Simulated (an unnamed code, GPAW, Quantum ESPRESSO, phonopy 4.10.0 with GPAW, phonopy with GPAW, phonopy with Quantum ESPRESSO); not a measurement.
# Rb3HSe (Pm-3m): modes at Γ in several programs, part 2 of 2

Aim: the zone-centre modes of Rb3HSe (Pm-3m) from the forces on displaced atoms, in more than one program.

Quantum ESPRESSO 7.5; DFT PBE, scalar-relativistic, plane waves, JTH PAW pseudopotentials (first level; the others are named where they enter).

So far, highest optical zone-centre mode (no LO-TO term) (cm⁻¹): step 5 (force constants by phonopy, Quantum ESPRESSO PBE (own cell)) 134.

The structure was built from a prototype and need not be the compound's stable phase.

### Step 7. Displaced cells, GPAW PBE (own cell)

Level of this step: DFT PBE, scalar-relativistic, plane waves, GPAW PAW setups (GPAW).

forces.py reads:

```python
import os
import numpy as np
from ase.io import read, write
from gpaw import GPAW, PW, FermiDirac
from glob import glob
from ase.parallel import parprint, world

def calculator(label):
    return GPAW(mode=PW(650), xc='PBE', kpts={'size': (4, 4, 4), 'gamma': True}, occupations=FermiDirac(0.01),
                convergence={'forces': 1e-4, 'density': 1e-7}, maxiter=200, txt=label + '.txt')

forces = []
for name in sorted(glob('POSCAR-*')):
    atoms = read(name, format='vasp')
    atoms.calc = calculator(name.replace('POSCAR', 'disp'))
    forces.append(atoms.get_forces())
    parprint(name, 'energy', round(atoms.get_potential_energy(), 6), 'eV  largest force', round(float(abs(forces[-1]).max()), 5), 'eV/A', flush=True)
if world.rank == 0:
    np.save('forces.npy', np.array(forces))
```

POSCAR reads:

```
H  Se Rb
 1.0000000000000000
     6.5479889999999976    0.0000000000000000    0.0000000000000000
     0.0000000000000000    6.5479889999999976    0.0000000000000000
     0.0000000000000000    0.0000000000000000    6.5479889999999976
 H   Se  Rb 
   1   1   3
Direct
  0.0000000000000000  0.0000000000000000  0.0000000000000000
  0.5000000000000000  0.5000000000000000  0.5000000000000000
  0.5000000000000000  0.5000000000000000  0.0000000000000000
  0.5000000000000000  0.0000000000000000  0.5000000000000000
  0.0000000000000000  0.5000000000000000  0.5000000000000000
```

displace.py reads:

```python
import phonopy
from phonopy.interface.calculator import read_crystal_structure, write_supercells_with_displacements

cell, info = read_crystal_structure('POSCAR', interface_mode='vasp')
ph = phonopy.Phonopy(cell, supercell_matrix=[1, 1, 1], primitive_matrix='P')
ph.generate_displacements(distance=0.02)
write_supercells_with_displacements('vasp', ph.supercell, ph.supercells_with_displacements)
ph.save('phonopy_disp.yaml')
print(len(ph.supercells_with_displacements), 'displaced supercells of', len(ph.supercell), 'atoms')
```

Started as:

```
$ python displace.py
$ mpirun -n 4 gpaw python forces.py
```

What it wrote:

```text
POSCAR-001 energy -11.742064 eV  largest force 0.00542 eV/A
POSCAR-002 energy -11.741494 eV  largest force 0.05363 eV/A
POSCAR-003 energy -11.741708 eV  largest force 0.04623 eV/A
```

Numbers from this step:

* net force left over, by displaced cell: 0, 1.00e-5, 0 eV/Å

The largest force components lie between 0.0054 and 0.054 eV/Å. The forces are taken at 650 eV, well under the cutoff of the relaxation, so they carry a larger basis error.

### Step 8. Force constants by phonopy, GPAW PBE (own cell)

phonons.py reads:

```python
import numpy as np
import phonopy

ph = phonopy.load('phonopy_disp.yaml', produce_fc=False, is_nac=False)
f = np.load('forces.npy')
ph.forces = f - f.mean(axis=1, keepdims=True)
ph.produce_force_constants()
ph.symmetrize_force_constants()
ph.run_qpoints([[0, 0, 0]])
print('THz', np.round(ph.qpoints.frequencies[0], 3))
ph.set_irreps([0, 0, 0], degeneracy_tolerance=0.05)
ph.show_irreps()
```

Started as:

```
$ python phonons.py
```

What it wrote:

```text
THz [-6.647 -6.647 -6.647 -0.625 -0.625 -0.625  0.     0.     0.     2.214
  2.214  2.214  4.033  4.033  4.033]

-------------------------------
  Irreducible representations
-------------------------------
q-point: [0. 0. 0.]
Point group: m-3m
Point group at q-point: m-3m

Original rotation matrices:

     1         2         3         4         5         6
 --------  --------  --------  --------  --------  --------
  1  0  0  -1  0  0   0 -1  0   0  1  0  -1  0  0   1  0  0
  0  1  0   0 -1  0   1  0  0  -1  0  0   0 -1  0   0  1  0
  0  0  1   0  0 -1   0  0  1   0  0 -1   0  0  1   0  0 -1

     7         8         9        10        11        12
 --------  --------  --------  --------  --------  --------
  0  1  0   0 -1  0   1  0  0  -1  0  0   0 -1  0   0  1  0
 -1  0  0   1  0  0   0 -1  0   0  1  0  -1  0  0   1  0  0
  0  0  1   0  0 -1   0  0 -1   0  0  1   0  0 -1   0  0  1

    13        14        15        16        17        18
 --------  --------  --------  --------  --------  --------
 -1  0  0   1  0  0   0  1  0   0 -1  0   0  0  1   0  0 -1
  0  1  0   0 -1  0   1  0  0  -1  0  0   1  0  0  -1  0  0
  0  0 -1   0  0  1   0  0 -1   0  0  1   0  1  0   0 -1  0

    19        20        21        22        23        24
 --------  --------  --------  --------  --------  --------
  0  0  1   0  0 -1   0  0  1   0  0 -1   0  0  1   0  0 -1
  0 -1  0   0  1  0  -1  0  0   1  0  0   0  1  0   0 -1  0
  1  0  0  -1  0  0   0 -1  0   0  1  0  -1  0  0   1  0  0

    25        26        27        28        29        30
 --------  --------  --------  --------  --------  --------
  0  0 -1   0  0  1   0  0 -1   0  0  1   0  0 -1   0  0  1
  1  0  0  -1  0  0   0 -1  0   0  1  0  -1  0  0   1  0  0
  0 -1  0   0  1  0  -1  0  0   1  0  0   0  1  0   0 -1  0

    31        32        33        34        35        36
 --------  --------  --------  --------  --------  --------
  0  0 -1   0  0  1   0  1  0   0 -1  0   1  0  0  -1  0  0
[...]
37        38        39        40        41        42
 --------  --------  --------  --------  --------  --------
[...]
43        44        45        46        47        48
 --------  --------  --------  --------  --------  --------
[...]
Transformation matrix:

 1.000  0.000  0.000
 0.000  1.000  0.000
 0.000  0.000  1.000

Rotation matrices after transformation matrix:

     E         i        C4        S4       C4^2       sgh
 --------  --------  --------  --------  --------  --------
[...]
C4        S4       C4^2       sgh       C2        sgd
 --------  --------  --------  --------  --------  --------
[...]
C4^2       sgh       C2        sgd       C3        S6
 --------  --------  --------  --------  --------  --------
[...]
C2        sgd       C3        S6        C4        S4
 --------  --------  --------  --------  --------  --------
[...]
C3        S6        C2        sgd       C3        S6
 --------  --------  --------  --------  --------  --------
[...]
C4        S4        C3        S6        C4        S4
 --------  --------  --------  --------  --------  --------
[...]
0  1  0   0 -1  0   0  0  1   0  0 -1   0  0  1   0  0 -1
  1  0  0  -1  0  0   1  0  0  -1  0  0   0 -1  0   0  1  0

    C3        S6        C2        sgd       C3        S6
 --------  --------  --------  --------  --------  --------
  0 -1  0   0  1  0  -1  0  0   1  0  0   0 -1  0   0  1  0
  0  0  1   0  0 -1   0  0  1   0  0 -1   0  0 -1   0  0  1
 -1  0  0   1  0  0   0  1  0   0 -1  0   1  0  0  -1  0  0

    C2        sgd       C3        S6        C4        S4
 --------  --------  --------  --------  --------  --------
 -1  0  0   1  0  0   0  1  0   0 -1  0   1  0  0  -1  0  0
  0  0 -1   0  0  1   0  0 -1   0  0  1   0  0 -1   0  0  1
  0 -1  0   0  1  0  -1  0  0   1  0  0   0  1  0   0 -1  0

Character table:

  1 (  -6.647): T1u
    ( 3,   0.0) ( 3, 180.0) ( 1,   0.0) ( 1, 180.0) ( 1, 180.0) ( 1,   0.0)
    ( 1,   0.0) ( 1, 180.0) ( 1, 180.0) ( 1,   0.0) ( 1, 180.0) ( 1,   0.0)
    ( 1, 180.0) ( 1,   0.0) ( 1, 180.0) ( 1,   0.0) ( 0,   0.0) ( 0,   0.0)
    ( 1, 180.0) ( 1,   0.0) ( 0,   0.0) ( 0,   0.0) ( 1,   0.0) ( 1, 180.0)
    ( 0,   0.0) ( 0,   0.0) ( 1, 180.0) ( 1,   0.0) ( 0,   0.0) ( 0,   0.0)
    ( 1,   0.0) ( 1, 180.0) ( 0,   0.0) ( 0,   0.0) ( 1,   0.0) ( 1, 180.0)
    ( 0,   0.0) ( 0,   0.0) ( 1, 180.0) ( 1,   0.0) ( 0,   0.0) ( 0,   0.0)
    ( 1, 180.0) ( 1,   0.0) ( 0,   0.0) ( 0,   0.0) ( 1,   0.0) ( 1, 180.0)

  4 (  -0.625): T2u
    ( 3,   0.0) ( 3, 180.0) ( 1, 180.0) ( 1,   0.0) ( 1, 180.0) ( 1,   0.0)
    ( 1, 180.0) ( 1,   0.0) ( 1, 180.0) ( 1,   0.0) ( 1,   0.0) ( 1, 180.0)
    ( 1, 180.0) ( 1,   0.0) ( 1,   0.0) ( 1, 180.0) ( 0,   0.0) ( 0,   0.0)
    ( 1,   0.0) ( 1, 180.0) ( 0,   0.0) ( 0,   0.0) ( 1, 180.0) ( 1,   0.0)
    ( 0,   0.0) ( 0,   0.0) ( 1,   0.0) ( 1, 180.0) ( 0,   0.0) ( 0,   0.0)
    ( 1, 180.0) ( 1,   0.0) ( 0,   0.0) ( 0,   0.0) ( 1, 180.0) ( 1,   0.0)
    ( 0,   0.0) ( 0,   0.0) ( 1,   0.0) ( 1, 180.0) ( 0,   0.0) ( 0,   0.0)
    ( 1,   0.0) ( 1, 180.0) ( 0,   0.0) ( 0,   0.0) ( 1, 180.0) ( 1,   0.0)

  7 (  -0.000): T1u
[...]
10 (   2.214): T1u
[...]
13 (   4.033): T1u
    ( 3,   0.0) ( 3, 180.0) ( 1,   0.0) ( 1, 180.0) ( 1, 180.0) ( 1,   0.0)
    ( 1,   0.0) ( 1, 180.0) ( 1, 180.0) ( 1,   0.0) ( 1, 180.0) ( 1,   0.0)
    ( 1, 180.0) ( 1,   0.0) ( 1, 180.0) ( 1,   0.0) ( 0,   0.0) ( 0,   0.0)
    ( 1, 180.0) ( 1,   0.0) ( 0,   0.0) ( 0,   0.0) ( 1,   0.0) ( 1, 180.0)
    ( 0,   0.0) ( 0,   0.0) ( 1, 180.0) ( 1,   0.0) ( 0,   0.0) ( 0,   0.0)
    ( 1,   0.0) ( 1, 180.0) ( 0,   0.0) ( 0,   0.0) ( 1,   0.0) ( 1, 180.0)
    ( 0,   0.0) ( 0,   0.0) ( 1, 180.0) ( 1,   0.0) ( 0,   0.0) ( 0,   0.0)
    ( 1, 180.0) ( 1,   0.0) ( 0,   0.0) ( 0,   0.0) ( 1,   0.0) ( 1, 180.0)
```

Worked out from the results:

```
highest optical zone-centre mode (no LO-TO term) : 134.5 cm⁻¹
lowest optical zone-centre mode                  : -221.7 cm⁻¹
```

No LO-TO term; unit eigenvectors of the mass-weighted matrix. Modes at Γ, with each element's share of the kinetic energy (negative means imaginary):

| mode | frequency (cm⁻¹) | symmetry | H % | Se % | Rb % |
| --- | --- | --- | --- | --- | --- |
| 1 | -221.7 | T1u | 93 | 2 | 5 |
| 2 | -221.7 | T1u | 93 | 2 | 5 |
| 3 | -221.7 | T1u | 93 | 2 | 5 |
| 4 | -20.8 | T2u | 0 | 0 | 100 |
| 5 | -20.8 | T2u | 0 | 0 | 100 |
| 6 | -20.8 | T2u | 0 | 0 | 100 |
| 7 | 0.0 | T1u | 0 | 23 | 76 |
| 8 | 0.0 | T1u | 0 | 23 | 76 |
| 9 | 0.0 | T1u | 0 | 23 | 76 |
| 10 | 73.8 | T1u | 7 | 29 | 65 |
| 11 | 73.8 | T1u | 7 | 28 | 65 |
| 12 | 73.8 | T1u | 7 | 28 | 65 |
| 13 | 134.5 | T1u | 0 | 47 | 53 |
| 14 | 134.5 | T1u | 0 | 47 | 53 |
| 15 | 134.5 | T1u | 0 | 47 | 53 |

The highest optical mode goes from 133.8 cm⁻¹ in the first level to 134.5 cm⁻¹, in a cell 1.3 % smaller.

### Step 9. The two compared: Quantum ESPRESSO PBE JTH PAW 40 (own cell) and GPAW PBE 650 (own cell)

Both runs label their modes, so like is set beside like.

Numbers from this step:

```
root-mean-square difference : 5.03 cm⁻¹
largest difference          : 10.01 cm⁻¹
```

Optical modes, paired by symmetry label. Frequencies side by side, by row:

```csv
q (reciprocal lattice),mode,Quantum ESPRESSO PBE JTH PAW 40 (own cell) (cm⁻¹),GPAW PBE 650 (own cell) (cm⁻¹)
0 0 0,1,-221,-221.7
0 0 0,2,-221,-221.7
0 0 0,3,-221,-221.7
0 0 0,4,-10.82,-20.83
0 0 0,5,-10.82,-20.83
0 0 0,6,-10.82,-20.83
0 0 0,10,73.94,73.85
0 0 0,11,73.94,73.85
0 0 0,12,73.94,73.85
0 0 0,13,133.8,134.5
0 0 0,14,133.8,134.5
0 0 0,15,133.8,134.5
```

The largest difference on the solved modes is 10.0 cm⁻¹, 4.5 % of the first level's largest frequency in size, on a mode that goes from 11i to 21i cm⁻¹.

### Step 10. Displaced cells, GPAW PBE szp(dzp)

Atomic orbitals (szp(dzp)) on a grid make a smaller and less complete basis than plane waves.

This step: DFT PBE, scalar-relativistic, numerical atomic orbitals (szp(dzp)), GPAW PAW setups (GPAW 26.7.0).

Changes to forces.py since step 7:

```diff
@@ -3,3 +3,3 @@
 from ase.io import read, write
-from gpaw import GPAW, PW, FermiDirac
+from gpaw import GPAW, FermiDirac
 from glob import glob
@@ -8,4 +8,4 @@
 def calculator(label):
-    return GPAW(mode=PW(650), xc='PBE', kpts={'size': (4, 4, 4), 'gamma': True}, occupations=FermiDirac(0.01),
-                convergence={'forces': 1e-4, 'density': 1e-7}, maxiter=200, txt=label + '.txt')
+    return GPAW(mode='lcao', basis='szp(dzp)', h=0.14, xc='PBE', kpts={'size': (4, 4, 4), 'gamma': True},
+                occupations=FermiDirac(0.01), convergence={'density': 1e-7}, maxiter=200, txt=label + '.txt')
```

POSCAR reads:

```
H  Se Rb
 1.0000000000000000
     6.5759236999999970    0.0000000000000000    0.0000000000000000
     0.0000000000000000    6.5759236999999970    0.0000000000000000
     0.0000000000000000    0.0000000000000000    6.5759236999999970
 H   Se  Rb 
   1   1   3
Direct
  0.0000000000000000  0.0000000000000000  0.0000000000000000
  0.4999999999999999  0.4999999999999999  0.4999999999999999
  0.4999999999999999  0.4999999999999999  0.0000000000000000
  0.4999999999999999  0.0000000000000000  0.4999999999999999
  0.0000000000000000  0.4999999999999999  0.4999999999999999
```

displace.py is that of step 7.

Started as:

```
$ python displace.py
$ mpirun -n 4 gpaw python forces.py
```

What it wrote:

```text
POSCAR-001 energy -10.179356 eV  largest force 0.00605 eV/A
POSCAR-002 energy -10.178165 eV  largest force 0.10525 eV/A
POSCAR-003 energy -10.179362 eV  largest force 0.06065 eV/A
```

Worked out from the results:

```
net force left over, by displaced cell : 0.0017, 0.03057, 0.00334 eV/Å
```

The largest force components lie between 0.0060 and 0.11 eV/Å. The forces don't sum to zero: up to 0.031 eV/Å is left over, a ripple of the grid that the frequencies inherit.

### Step 11. From forces to phonons, GPAW PBE szp(dzp)

phonons.py is that of step 8.

Started as:

```
$ python phonons.py
```

What it wrote:

```text
THz [-5.741 -5.741 -5.741 -4.817 -4.817 -4.817 -0.    -0.     0.     3.134
  3.134  3.134  5.164  5.164  5.164]

-------------------------------
  Irreducible representations
-------------------------------
q-point: [0. 0. 0.]
Point group: m-3m
Point group at q-point: m-3m

Original rotation matrices:

     1         2         3         4         5         6
 --------  --------  --------  --------  --------  --------
  1  0  0  -1  0  0   0 -1  0   0  1  0  -1  0  0   1  0  0
  0  1  0   0 -1  0   1  0  0  -1  0  0   0 -1  0   0  1  0
  0  0  1   0  0 -1   0  0  1   0  0 -1   0  0  1   0  0 -1

     7         8         9        10        11        12
 --------  --------  --------  --------  --------  --------
[...]
13        14        15        16        17        18
 --------  --------  --------  --------  --------  --------
[...]
37        38        39        40        41        42
[...]
43        44        45        46        47        48
[...]
Transformation matrix:

 1.000  0.000  0.000
 0.000  1.000  0.000
[...]
C2        sgd       C3        S6        C4        S4
[...]
C3        S6        C2        sgd       C3        S6
[...]
C4        S4        C3        S6        C4        S4
[...]
C3        S6        C2        sgd       C3        S6
 --------  --------  --------  --------  --------  --------
[...]
C2        sgd       C3        S6        C4        S4
 --------  --------  --------  --------  --------  --------
[...]
0  0 -1   0  0  1   0  0 -1   0  0  1   0  0 -1   0  0  1
  0 -1  0   0  1  0  -1  0  0   1  0  0   0  1  0   0 -1  0

Character table:

  1 (  -5.741): T1u
    ( 3,   0.0) ( 3, 180.0) ( 1,   0.0) ( 1, 180.0) ( 1, 180.0) ( 1,   0.0)
    ( 1,   0.0) ( 1, 180.0) ( 1, 180.0) ( 1,   0.0) ( 1, 180.0) ( 1,   0.0)
    ( 1, 180.0) ( 1,   0.0) ( 1, 180.0) ( 1,   0.0) ( 0,   0.0) ( 0,   0.0)
[...]
4 (  -4.817): T2u
[...]
7 (  -0.000): T1u
[...]
10 (   3.134): T1u
[...]
13 (   5.164): T1u
[...]
( 0,   0.0) ( 0,   0.0) ( 1, 180.0) ( 1,   0.0) ( 0,   0.0) ( 0,   0.0)
    ( 1, 180.0) ( 1,   0.0) ( 0,   0.0) ( 0,   0.0) ( 1,   0.0) ( 1, 180.0)
```

Numbers from this step:

| Item | Value |
| --- | --- |
| highest optical zone-centre mode (no LO-TO term) | 172.3 cm⁻¹ |
| lowest optical zone-centre mode | -191.5 cm⁻¹ |

No LO-TO term; unit eigenvectors of the mass-weighted matrix. The modes at Γ (shares of kinetic energy by element, %) (negative means imaginary):

| mode | frequency (cm⁻¹) | symmetry | H % | Se % | Rb % |
| --- | --- | --- | --- | --- | --- |
| 1 | -191.5 | T1u | 76 | 8 | 15 |
| 2 | -191.5 | T1u | 76 | 8 | 15 |
| 3 | -191.5 | T1u | 76 | 8 | 15 |
| 4 | -160.7 | T2u | 0 | 0 | 100 |
| 5 | -160.7 | T2u | 0 | 0 | 100 |
| 6 | -160.7 | T2u | 0 | 0 | 100 |
| 7 | 0.0 | T1u | 0 | 23 | 76 |
| 8 | 0.0 | T1u | 0 | 23 | 76 |
| 9 | 0.0 | T1u | 0 | 23 | 76 |
| 10 | 104.5 | T1u | 18 | 6 | 76 |
| 11 | 104.5 | T1u | 18 | 6 | 76 |
| 12 | 104.5 | T1u | 18 | 6 | 76 |
| 13 | 172.3 | T1u | 5 | 63 | 32 |
| 14 | 172.3 | T1u | 5 | 63 | 32 |
| 15 | 172.3 | T1u | 5 | 63 | 32 |

Displacements in mode 1 (-191.5 cm⁻¹), the largest set to 1:
```
H1   0.00  1.00  0.79
Se2  0.00  0.04  0.03
Rb3  0.00 -0.03  0.01
Rb4  0.00  0.02 -0.03
Rb5  0.00 -0.03 -0.03
```

Displacements in mode 11 (104.5 cm⁻¹), the largest set to 1:
```
H1   0.00 -1.00 -0.23
Se2  0.00  0.06  0.01
Rb3  0.00 -0.10  0.04
Rb4  0.00  0.16 -0.02
Rb5  0.00 -0.10 -0.02
```

The highest optical mode goes from 134 cm⁻¹ in the first level to 172 cm⁻¹ in the same cell.

### Step 12. The two compared: Quantum ESPRESSO PBE JTH PAW 40 (own cell) and GPAW PBE szp(dzp)

Worked out from the results:

```yaml
root_mean_square_difference: 80.21 cm⁻¹
largest_difference: 149.8 cm⁻¹
```

Optical modes, paired by symmetry label. Frequencies side by side, by row:

```
q (reciprocal lattice)  mode  Quantum ESPRESSO PBE JTH PAW 40 (own cell) (cm⁻¹)  GPAW PBE szp(dzp) (cm⁻¹)
                 0 0 0     1                                               -221                    -191.5
                 0 0 0     2                                               -221                    -191.5
                 0 0 0     3                                               -221                    -191.5
                 0 0 0     4                                             -10.82                    -160.7
                 0 0 0     5                                             -10.82                    -160.7
                 0 0 0     6                                             -10.82                    -160.7
                 0 0 0    10                                              73.94                     104.5
                 0 0 0    11                                              73.94                     104.5
                 0 0 0    12                                              73.94                     104.5
                 0 0 0    13                                              133.8                     172.3
                 0 0 0    14                                              133.8                     172.3
                 0 0 0    15                                              133.8                     172.3
```

The largest difference on the solved modes is 149.8 cm⁻¹, 68 % of the first level's largest frequency in size, on a mode that goes from 11i to 161i cm⁻¹.

### Step 13. The ladder

Results are set side by side.

Optical modes at the zone centre, no LO-TO term. Levels:

```
                                     level  volume (Å³/atom)  highest (cm⁻¹)  median (cm⁻¹)  lowest optical (cm⁻¹)  imaginary modes
Quantum ESPRESSO PBE JTH PAW 40 (own cell)             56.87           133.8           31.6                   -221                6
                   GPAW PBE 650 (own cell)             56.15           134.5           26.5                 -221.7                6
                         GPAW PBE szp(dzp)             56.87           172.3          -28.1                 -191.5                6
```

The highest mode spans 133.8 to 172.3 cm⁻¹ over the rows.

### Step 14. Results

```json
{
 "space group after relaxation": "Pm-3m",
 "highest and lowest optical mode, Quantum ESPRESSO PBE JTH PAW 40 (own cell)": "134 and -221 cm⁻¹",
 "highest and lowest optical mode, GPAW PBE 650 (own cell)": "134 and -222 cm⁻¹",
 "highest and lowest optical mode, GPAW PBE szp(dzp)": "172 and -192 cm⁻¹",
 "highest optical zone-centre mode (no LO-TO term) (first level)": "133.8 cm⁻¹"
}
```

**Reading.** With Quantum ESPRESSO PBE the optical modes of Rb3HSe at the zone centre run from 221i to 134 cm⁻¹, so the structure is a saddle point at this level. Without the LO-TO term the highest polar mode is the transverse one. In the first level's cell, GPAW PBE szp(dzp) misses Quantum ESPRESSO PBE JTH PAW 40 by 36 % of its largest frequency in size (root mean square). Each in its own relaxed cell, GPAW PBE 650 misses Quantum ESPRESSO PBE JTH PAW 40 by 2.3 % of its largest frequency in size (root mean square). GPAW PBE 650 (own cell) and GPAW PBE szp(dzp) stand 34 % apart by the same measure. Imaginary modes count as negative numbers here; near zero a small change of the force constants moves a frequency far, so these shares overstate differences in soft modes and another measure could rank the levels otherwise. The forces of GPAW PBE szp(dzp) don't sum to zero, a ripple of the grid, which takes part in the differences above. Every level has imaginary modes at the zone centre, so this structure is a saddle point. No LO-TO term was added to the displaced-cell results, so polar modes near Γ lack their splitting. These are harmonic frequencies at zero temperature: anharmonic shifts and linewidths and thermal expansion are left out. The structure is a hypothetical one, built on a prototype.

[Host names and launcher messages were left out of these logs when they were recorded.]

[Logs are printed without paths, hosts, clocks, repeated set-up lines and the standing remarks that a program may print on its own settings, such as how far it seeks lower states.]

[Hosts, paths, dates, database ids (printed as entryN), source tags and the programs' standing remarks are cut or masked in the printed files.]
